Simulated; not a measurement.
# Calculated records

Hybrid functionals on fluorite-type CdF2, an end member of the CaF2–CdF2 series (96 atoms). The cell holds 96 atoms: 32 Cd and 64 F. Its edges and angles: a = 10.780 Å, b = 10.780 Å, c = 10.780 Å, α = 90.0°, β = 90.0°, γ = 90.0°. It derives from CdF2. fluorite-type CaF2, 2 x 2 x 2 conventional cells, 32 of 32 Ca sites given to Cd at random (x = 1.000), lattice by Vegard's rule (a = 5.39 A); every coordinate displaced by a Gaussian of 0.09 A. The calculation used Kohn-Sham DFT, PBE, PAW (set soft_2), plane waves (and 4 further levels or steps), with cutoff 420 eV, 1×1×1 k-mesh, Gaussian occupations, smearing width 0.05 eV, threads 4, repeats 1×1×1, PAW set soft 2 in one of its runs. The free energy per atom is -3290.6187 eV/atom. The density is 6.38 g/cm³ and the pressure is 8.895 GPa. The r.m.s. force component is 0.9077 eV/Å. The spacing of highest filled and lowest empty level is 2.181 eV and the wall time of the 5 DFT runs is 15 min. It took 5 runs, 15 min in all on 4 threads of Arm Neoverse V1, shared host (the runs of this entry). In order of size, the gap is 1.92 eV (LDA), 2.03 eV (PBEsol), 2.18 eV (PBE), 2.79 eV (r2SCAN) and 4.19 eV (HSE06). Among the changes of functional, dispersion, potentials or spin set against this reference, functional LDA moves the forces most, by 121 meV/Å r.m.s. (13 %). One k-point samples the zone, so gaps and level spacings can miss the band edges. The geometry was built by rule, was displaced at random and isn't relaxed at this level: its force components are 0.91 eV/Å r.m.s.

[Hosts, paths, dates, database ids (printed as entryN), source tags and the programs' standing remarks are cut or masked in the printed files.]
